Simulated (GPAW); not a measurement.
Records of electronic-structure calculations.

## TaSi2N4 monolayer: work function by functional and basis

The cell holds 7 atoms: 4 N, 2 Si and 1 Ta. Cell: a = 2.940 Å, b = 2.940 Å, c = 23.101 Å, α = 90.0°, β = 90.0°, γ = 120.0°. Vacuum lies along c.

```xyz
7
Lattice="2.9396 0.0000 0.0000 -1.4698 2.5457 0.0000 0.0000 0.0000 23.1008" Properties=species:S:1:pos:R:3
N     0.0000    0.0000    8.0000
Si    0.0000    1.6972    8.5185
N     0.0000    1.6972   10.2798
Ta    0.0000    0.0000   11.5504
N     0.0000    1.6972   12.8210
Si    0.0000    1.6972   14.5823
N     0.0000    0.0000   15.1008
```

- method: GPAW, PAW setups; slab in vacuum (and 2 further levels or steps)
- program: GPAW 26.7.0
- settings of one run: mode pw, cutoff 500 eV, PBE, k mesh (12, 12), fermi-dirac smearing, smearing width 0.05 eV, nbands 200, dipole on, probe 5.8 Å, vac 8 Å, collinear spin, starting moments 0 0 0 1 0 0 0 μB
- cost: 10 runs, 75 min in all on 1 thread of Arm Neoverse V2, shared host (the runs of this entry)
- notes: One magnetic start was tried; another order may lie lower. The layer’s cell and atoms come from the relaxation; spin-orbit coupling and temperature are left out.
- work function, upper and lower face: 5.408 and 5.398 eV
- dipole along the normal: -4.7e-4 e Å

With plane waves and PBE the work function is 5.41 eV on the upper face and 5.40 eV on the lower. Over the sound runs of the table the upper face's work function spans 5.179 (RPBE) to 5.938 eV (LDA).

[Logs are printed without paths, hosts, clocks, repeated set-up lines and the standing remarks that a program may print on its own settings, such as how far it seeks lower states.]

[Hosts, paths, dates, database ids (printed as entryN), source tags and the programs' standing remarks are cut or masked in the printed files.]
